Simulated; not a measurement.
# Pulling apart: 1,4-phenylene with thiolate ends, between Au (111) faces with adatoms

When does the contact break, and what does it conduct before?

Main program and level: unnamed code; DFT PBE, plane waves, PAW; relaxation of a junction, electrodes held but for their tips, in the first sound run; inputs show where later runs differ.

### 1. The structure

The cell holds 59 atoms: 47 Au, 2 S, 6 C and 4 H. Its edges and angles: a = 8.825 Å, b = 8.825 Å, c = 21.206 Å, α = 90.0°, β = 90.0°, γ = 60.0°. Regions: lower lead, 28 atoms (28 Au); bridge, 12 atoms (2 S, 6 C and 4 H); upper lead, 19 atoms (19 Au). The structure is stacked along c, and the current runs across the ab planes.

### 2. Relaxing the junction, displacement -1.2 Å

The bridge and the electrodes' tips relax, while 45 atoms stay at the lead's spacing, so that the ends still repeat as a lead. The trace starts at a displacement of -1.2 Å from the geometry as built.

The input, input.yaml:

```yaml
crystal:
  lattice:
    - [8.8246926292, 0.0, 0.0]
    - [4.4123463146, 7.6424079975, 0.0]
    - [0.0, 0.0, 21.2059468315]
  atoms:
    - { symbol: Au, position: [0.833333333, 0.833333333, 0.0] }
    - { symbol: Au, position: [0.833333333, 0.166666667, 0.0] }
    - { symbol: Au, position: [0.833333333, 0.5, 0.0] }
    - { symbol: Au, position: [0.166666667, 0.833333333, 0.0] }
    - { symbol: Au, position: [0.166666667, 0.166666667, 0.0] }
    - { symbol: Au, position: [0.166666667, 0.5, 0.0] }
    - { symbol: Au, position: [0.5, 0.833333333, 0.0] }
    - { symbol: Au, position: [0.5, 0.166666667, 0.0] }
    - { symbol: Au, position: [0.5, 0.5, 0.0] }
    - { symbol: Au, position: [0.944444444, 0.944444444, 0.113259603] }
    - { symbol: Au, position: [0.944444444, 0.277777778, 0.113259603] }
    - { symbol: Au, position: [0.944444444, 0.611111111, 0.113259603] }
    - { symbol: Au, position: [0.277777778, 0.944444444, 0.113259603] }
    - { symbol: Au, position: [0.277777778, 0.277777778, 0.113259603] }
    - { symbol: Au, position: [0.277777778, 0.611111111, 0.113259603] }
    - { symbol: Au, position: [0.611111111, 0.944444444, 0.113259603] }
    - { symbol: Au, position: [0.611111111, 0.277777778, 0.113259603] }
    - { symbol: Au, position: [0.611111111, 0.611111111, 0.113259603] }
    - { symbol: Au, position: [0.055555556, 0.055555556, 0.226519206] }
    - { symbol: Au, position: [0.055555556, 0.388888889, 0.226519206] }
    - { symbol: Au, position: [0.055555556, 0.722222222, 0.226519206] }
    - { symbol: Au, position: [0.388888889, 0.055555556, 0.226519206] }
    - { symbol: Au, position: [0.388888889, 0.388888889, 0.226519206] }
    - { symbol: Au, position: [0.388888889, 0.722222222, 0.226519206] }
    - { symbol: Au, position: [0.722222222, 0.055555556, 0.226519206] }
    - { symbol: Au, position: [0.722222222, 0.388888889, 0.226519206] }
    - { symbol: Au, position: [0.722222222, 0.722222222, 0.226519206] }
    - { symbol: Au, position: [0.5, 0.5, 0.312988004] }
    - { symbol: S, position: [0.380132975, 0.389228197, 0.384506861] }
    - { symbol: C, position: [0.44754037, 0.451761059, 0.454069211] }
    - { symbol: C, position: [0.608873903, 0.445239442, 0.456635663] }
    - { symbol: C, position: [0.660821576, 0.493851898, 0.511742303] }
    - { symbol: C, position: [0.55245733, 0.548241111, 0.545930786] }
    - { symbol: C, position: [0.391123817, 0.554762667, 0.562226976] }
    - { symbol: C, position: [0.339176196, 0.506150132, 0.507120346] }
    - { symbol: S, position: [0.619864737, 0.6107741, 0.615493119] }
    - { symbol: H, position: [0.696055352, 0.402073405, 0.416126065] }
    - { symbol: H, position: [0.786712601, 0.488358851, 0.512839506] }
    - { symbol: H, position: [0.303942232, 0.597928788, 0.583873959] }
    - { symbol: H, position: [0.213285322, 0.511642849, 0.506023192] }
    - { symbol: Au, position: [0.5, 0.5, 0.687011996] }
    - { symbol: Au, position: [0.277777778, 0.277777778, 0.773480794] }
    - { symbol: Au, position: [0.277777778, 0.611111111, 0.773480794] }
    - { symbol: Au, position: [0.277777778, 0.944444444, 0.773480794] }
    - { symbol: Au, position: [0.611111111, 0.277777778, 0.773480794] }
    - { symbol: Au, position: [0.611111111, 0.611111111, 0.773480794] }
    - { symbol: Au, position: [0.611111111, 0.944444444, 0.773480794] }
    - { symbol: Au, position: [0.944444444, 0.277777778, 0.773480794] }
    - { symbol: Au, position: [0.944444444, 0.611111111, 0.773480794] }
    - { symbol: Au, position: [0.944444444, 0.944444444, 0.773480794] }
    - { symbol: Au, position: [0.388888889, 0.388888889, 0.886740397] }
    - { symbol: Au, position: [0.388888889, 0.722222222, 0.886740397] }
    - { symbol: Au, position: [0.388888889, 0.055555556, 0.886740397] }
    - { symbol: Au, position: [0.722222222, 0.388888889, 0.886740397] }
    - { symbol: Au, position: [0.722222222, 0.722222222, 0.886740397] }
    - { symbol: Au, position: [0.722222222, 0.055555556, 0.886740397] }
    - { symbol: Au, position: [0.055555556, 0.388888889, 0.886740397] }
    - { symbol: Au, position: [0.055555556, 0.722222222, 0.886740397] }
    - { symbol: Au, position: [0.055555556, 0.055555556, 0.886740397] }
kpoints:
  mp_grid: { grid: [2, 2, 1] }
scf:
  occupations: { method: fermi_dirac, width: 0.1 }
hamiltonian:
  xc: pbe
relax:
  constraints:
    - { sites: [0, 1, 2, 3, 4, 5, 6, 7, 8, 9, 10, 11, 12, 13, 14, 15, 16, 17, 18, 19, 20, 21, 22, 23, 24, 25, 26, 41, 42, 43, 44, 45, 46, 47, 48, 49, 50, 51, 52, 53, 54, 55, 56, 57, 58] }
  f_tol: 0.05
  max_steps: 45
```

Command:

```
$ dft run input.yaml --threads 16 --pin off --max-ram 61440MiB --backend cuda --events-out ev --progress --plain --runs-dir out --max-vram 78GiB
```

Numbers of over 12 decimals in the logs are rounded to 6 here.

The program printed:

```text
Engine: dft, aarch64-unknown-linux-gnu
Pseudopotentials: kind: paw
Pseudopotential: Au, paw, valence charge 19, recommended cutoff 420 eV (normal), Au.paw
Pseudopotential: S, paw, valence charge 6, recommended cutoff 420 eV (normal), S.paw
Pseudopotential: C, paw, valence charge 4, recommended cutoff 420 eV (normal), C.paw
Pseudopotential: H, paw, valence charge 1, recommended cutoff 420 eV (normal), H.paw
Functional definition: PBE
  parameter kappa = 0.804
  parameter beta = 0.066725
  exchange = pbe_x(kappa = kappa, mu = beta*pi^2/3)
  correlation = pbe_c(beta = beta)
[...]
Crystal: 59 atoms, lattice volume = 1430.169 Å³
Basis set: ecut = 420 eV, 27989 PW (Γ), exchange–correlation on 120×120×288 points (8 copies of the dense FFT grid, shifted against one another)
Bands: 560, of which v1, the nominal top of the filled ones, is band 467 counted from 1 (466 counted from 0)
Symmetry: 1 space group operations
Space group: P1 (ITA 1), of the structure as read, at distance tolerance 1.1e-4 Å
k-points: 4
Non-local potential: Au, projectors of the file, l = 0: 3, l = 1: 2, l = 2: 2, l = 3: 1
Non-local potential: S, projectors of the file, l = 0: 2, l = 1: 2, l = 2: 2
Non-local potential: C, projectors of the file, l = 0: 2, l = 1: 2, l = 2: 1
Non-local potential: H, projectors of the file, l = 0: 2, l = 1: 1
PAW form: soft (Blöchl's): semilocal exchange-correlation on the pseudo side does not see the compensation charge
PAW one-centre angular grid: Au, 590 points (default); XC on 64 Gauss nodes
PAW one-centre angular grid: S, 110 points (default); XC on 64 Gauss nodes
PAW one-centre angular grid: C, 110 points (default); XC on 64 Gauss nodes
PAW one-centre angular grid: H, 110 points (default); XC on 64 Gauss nodes
Initial density: superposition of atomic densities (neutral atoms: chi_scale 0, normalization atom), corrected by the library's trained network
Initial wavefunctions: pseudopotential atomic-orbital guess
[...]
Functional: x = pbe(κ = 0.804, μ = 0.219515), c = pbe(β = 0.066725)
SCF iter   1: F=—  HF=-621374.201521 eV  |F-HF|=—  |Δ(HF+E_count)|=         —  Δρ=4.54e-3  dr2=4.03e0  ethr=1.77e-3  ⟨swp⟩=6.0  Hψ=8546  notcnv=0  defer=112
preconditioner: auto → LDOS  [metal: Δε(μ)=0.038 eV  Ē_g=9.054 eV  σ=0.100 eV  W_gap=0.10  n_scr=424 (ndim 8)  ℏωp=23.2 eV  f_vac=0.310  D(μ)=33.53/eV (n_scr^D=210)  β→1.0]
SCF iter   2: F=—  HF=-621374.065753 eV  |F-HF|=—  |Δ(HF+E_count)|=   1.36e-1  Δρ=2.77e-3  dr2=1.91e-1  ethr=4.32e-4  ⟨swp⟩=2.0  Hψ=2610  notcnv=0  defer=253
[...]
SCF iter   7: F=-621374.053510 eV  HF=-621374.053529 eV  |F-HF|=1.86e-5  |Δ(HF+E_count)|=   2.51e-5  Δρ=1.95e-5  dr2=2.12e-5  ethr=6.70e-9  ⟨swp⟩=3.0  Hψ=8028  notcnv=0
SCF 1 converged in 7 iterations: F = -621374.053510 eV  dr2 = 2.12e-5
  greatest PAW one-centre occupation: 1.000 electrons in one spin orbital (limit 2), on the Au atom at site 4 (counted from 0), in its partial waves of l = 0
relax step   1: F+E_penalty+E_count = -621374.05351033 eV  Δ(F+E_penalty+E_count) = +0.000e0 eV  max|allowed force component| = 2.415e1 eV/Å  Δτ_max = 0.0000 Å  (7 SCF iters, dr2 threshold 6.25e-5 eV, accepted)
[...]
preconditioner: auto → LDOS  [metal: Δε(μ)=0.029 eV  Ē_g=9.063 eV  σ=0.100 eV  W_gap=0.07  n_scr=424 (ndim 8)  ℏωp=23.2 eV  f_vac=0.308  D(μ)=30.26/eV (n_scr^D=174)  β→1.0]
[...]
SCF 2 converged in 6 iterations: F = -621380.695998 eV  dr2 = 3.09e-5
  greatest PAW one-centre occupation: 1.000 electrons in one spin orbital (limit 2), on the Au atom at site 0 (counted from 0), in its partial waves of l = 0
relax step   2: F+E_penalty+E_count = -621380.69599794 eV  Δ(F+E_penalty+E_count) = -6.642e0 eV  max|allowed force component| = 7.537e0 eV/Å  Δτ_max = 0.1918 Å  (6 SCF iters, dr2 threshold 1.00e-4 eV, accepted)
[...]
SCF 3 converged in 6 iterations: F = -621381.856922 eV  dr2 = 7.85e-6
relax step   3: F+E_penalty+E_count = -621381.85692205 eV  Δ(F+E_penalty+E_count) = -1.161e0 eV  max|allowed force component| = 2.708e0 eV/Å  Δτ_max = 0.1948 Å  (6 SCF iters, dr2 threshold 1.00e-4 eV, accepted)
[...]
relax step   4: F+E_penalty+E_count = -621382.23863921 eV  Δ(F+E_penalty+E_count) = -3.817e-1 eV  max|allowed force component| = 9.054e-1 eV/Å  Δτ_max = 0.1942 Å  (6 SCF iters, dr2 threshold 1.00e-4 eV, accepted)
[...]
relax step   7: F+E_penalty+E_count = -621382.51015105 eV  Δ(F+E_penalty+E_count) = -4.706e-2 eV  max|allowed force component| = 2.460e-1 eV/Å  Δτ_max = 0.1980 Å  (6 SCF iters, dr2 threshold 2.68e-5 eV, accepted)
[...]
relax step  10: F+E_penalty+E_count = -621382.59546164 eV  Δ(F+E_penalty+E_count) = -1.902e-2 eV  max|allowed force component| = 1.967e-1 eV/Å  Δτ_max = 0.1950 Å  (6 SCF iters, dr2 threshold 2.94e-5 eV, accepted)
[...]
relax step  13: F+E_penalty+E_count = -621382.61516375 eV  Δ(F+E_penalty+E_count) = -2.088e-3 eV  max|allowed force component| = 9.657e-2 eV/Å  Δτ_max = 0.0923 Å  (7 SCF iters, accepted)
[...]
SCF 15 converged in 3 iterations: F = -621382.616516 eV  dr2 = 7.19e-8
[...]
relax step  16: F+E_penalty+E_count = -621382.61767444 eV  Δ(F+E_penalty+E_count) = -1.159e-3 eV  max|allowed force component| = 2.699e-2 eV/Å  Δτ_max = 0.0822 Å  (7 SCF iters, accepted)
[...]
SCF converged after 7 iterations
[...]
atom  58  Au     0.08158846    -0.03492363     0.14443845
  atom  59  Au     0.00836087     0.00702236     0.23742104
  max |Σ_I F_I| component: 5.32e-5 eV/Å
--- Relaxed structure (17 steps of the walk, 17 accepted, 0 SCFs on fresh bases) ---
  F+E_penalty+E_count = -621382.61836415 eV   max|allowed force component| = 3.307e-2 eV/Å
  atoms:
    - { symbol: Au, position: [0.833333333, 0.833333, 0.0] }
    - { symbol: Au, position: [0.833333, 0.166667, 0.0] }
    - { symbol: Au, position: [0.833333, 0.500000, 0.0] }
    - { symbol: Au, position: [0.166667, 0.833333, 0.0] }
    - { symbol: Au, position: [0.166667, 0.166667, 0.0] }
    - { symbol: Au, position: [0.166667, 0.500000, 0.0] }
    - { symbol: Au, position: [0.500000, 0.833333, 0.0] }
    - { symbol: Au, position: [0.500000, 0.166667, 0.0] }
    - { symbol: Au, position: [0.500000, 0.500000, 0.0] }
    - { symbol: Au, position: [0.944444444, 0.944444, 0.113259603] }
    - { symbol: Au, position: [0.944444, 0.277777778, 0.113259603] }
    - { symbol: Au, position: [0.944444, 0.611111111, 0.113259603] }
    - { symbol: Au, position: [0.277778, 0.944444, 0.113259603] }
    - { symbol: Au, position: [0.277778, 0.277777778, 0.113259603] }
    - { symbol: Au, position: [0.277778, 0.611111111, 0.113259603] }
    - { symbol: Au, position: [0.611111, 0.944444, 0.113259603] }
    - { symbol: Au, position: [0.611111, 0.277777778, 0.113259603] }
    - { symbol: Au, position: [0.611111111, 0.611111111, 0.113259603] }
    - { symbol: Au, position: [0.055555556, 0.055556, 0.226519206] }
    - { symbol: Au, position: [0.055556, 0.388889, 0.226519206] }
    - { symbol: Au, position: [0.055556, 0.722222222, 0.226519206] }
    - { symbol: Au, position: [0.388889, 0.055556, 0.226519206] }
    - { symbol: Au, position: [0.388889, 0.388889, 0.226519206] }
    - { symbol: Au, position: [0.388889, 0.722222222, 0.226519206] }
    - { symbol: Au, position: [0.722222222, 0.055556, 0.226519206] }
    - { symbol: Au, position: [0.722222, 0.388889, 0.226519206] }
    - { symbol: Au, position: [0.722222, 0.722222222, 0.226519206] }
    - { symbol: Au, position: [0.498248, 0.489258, 0.326383] }
    - { symbol: S, position: [0.544190, 0.248492, 0.387664] }
    - { symbol: C, position: [0.519029, 0.386279, 0.450995] }
    - { symbol: C, position: [0.666845, 0.383128, 0.478417] }
    - { symbol: C, position: [0.645320, 0.497429, 0.526496] }
    - { symbol: C, position: [0.475692, 0.617099, 0.549345] }
    - { symbol: C, position: [0.327881, 0.620248, 0.521930] }
    - { symbol: C, position: [0.349391, 0.505987, 0.473830] }
    - { symbol: S, position: [0.450914, 0.754149, 0.612891] }
    - { symbol: H, position: [0.796841, 0.290764, 0.460523] }
    - { symbol: H, position: [0.758008, 0.496680, 0.547950] }
    - { symbol: H, position: [0.197895, 0.712599, 0.539840] }
    - { symbol: H, position: [0.236661, 0.506930, 0.452315] }
    - { symbol: Au, position: [0.501397, 0.511203, 0.673734] }
    - { symbol: Au, position: [0.277778, 0.277777778, 0.773480794] }
    - { symbol: Au, position: [0.277778, 0.611111111, 0.773480794] }
    - { symbol: Au, position: [0.277778, 0.944444, 0.773480794] }
    - { symbol: Au, position: [0.611111, 0.277777778, 0.773480794] }
    - { symbol: Au, position: [0.611111111, 0.611111111, 0.773480794] }
    - { symbol: Au, position: [0.611111, 0.944444, 0.773480794] }
    - { symbol: Au, position: [0.944444, 0.277777778, 0.773480794] }
    - { symbol: Au, position: [0.944444, 0.611111111, 0.773480794] }
    - { symbol: Au, position: [0.944444444, 0.944444, 0.773480794] }
    - { symbol: Au, position: [0.388889, 0.388889, 0.886740] }
    - { symbol: Au, position: [0.388889, 0.722222222, 0.886740] }
    - { symbol: Au, position: [0.388889, 0.055556, 0.886740] }
    - { symbol: Au, position: [0.722222, 0.388889, 0.886740] }
    - { symbol: Au, position: [0.722222, 0.722222222, 0.886740] }
    - { symbol: Au, position: [0.722222222, 0.055556, 0.886740] }
    - { symbol: Au, position: [0.055556, 0.388889, 0.886740] }
    - { symbol: Au, position: [0.055556, 0.722222222, 0.886740] }
    - { symbol: Au, position: [0.055555556, 0.055556, 0.886740] }
```

Wall time 19 s (1 × NVIDIA GB200 with 16 threads of Arm Neoverse V2, shared host); peak memory 1.6 GiB; 58 s of CPU time.

This run has no spin polarisation although its electron count is odd.

The steps of the relaxation:

| step | energy less that of the first step (eV) | largest force component (eV/Å) |
| --- | --- | --- |
| 1 | 0.0000 | 24.1540 |
| 2 | -6.6425 | 7.5374 |
| 3 | -7.8034 | 2.7083 |
| 4 | -8.1851 | 0.9054 |
| 5 | -8.3079 | 0.4889 |
| 6 | -8.4096 | 0.3032 |
| 7 | -8.4566 | 0.2460 |
| 8 | -8.4933 | 0.2329 |
| 9 | -8.5229 | 0.1998 |
| 10 | -8.5420 | 0.1967 |
| 11 | -8.5535 | 0.1453 |
| 12 | -8.5596 | 0.0809 |
| 13 | -8.5617 | 0.0966 |
| 14 | -8.5630 | 0.0458 |
| 15 | -8.5630 | 0.0459 |
| 16 | -8.5642 | 0.0270 |
| 17 | -8.5649 | 0.0331 |

The atoms that moved most (Å):

| atom | dx | dy | dz | length |
| --- | --- | --- | --- | --- |
| S36 | -0.858 | 1.096 | -0.055 | 1.393 |
| S29 | 0.827 | -1.076 | 0.067 | 1.358 |
| H39 | -0.430 | 0.876 | -0.934 | 1.351 |
| H37 | 0.398 | -0.851 | 0.941 | 1.330 |
| H40 | 0.185 | -0.036 | -1.139 | 1.155 |
| C34 | -0.269 | 0.500 | -0.855 | 1.026 |
| H38 | -0.217 | 0.064 | 0.745 | 0.778 |
| C35 | 0.089 | -0.001 | -0.706 | 0.712 |

This step gave:

| Quantity | Value |
| --- | --- |
| energy at zero smearing | -621382.1597 eV |

The largest force component on a free atom ends at 0.033 eV/Å, under the limit of 0.05. 

[end of part 1 of 5]

[Logs are printed without paths, hosts, clocks, repeated set-up lines and the standing remarks that a program may print on its own settings, such as how far it seeks lower states.]

[Hosts, paths, dates, database ids (printed as entryN), source tags and the programs' standing remarks are cut or masked in the printed files.]
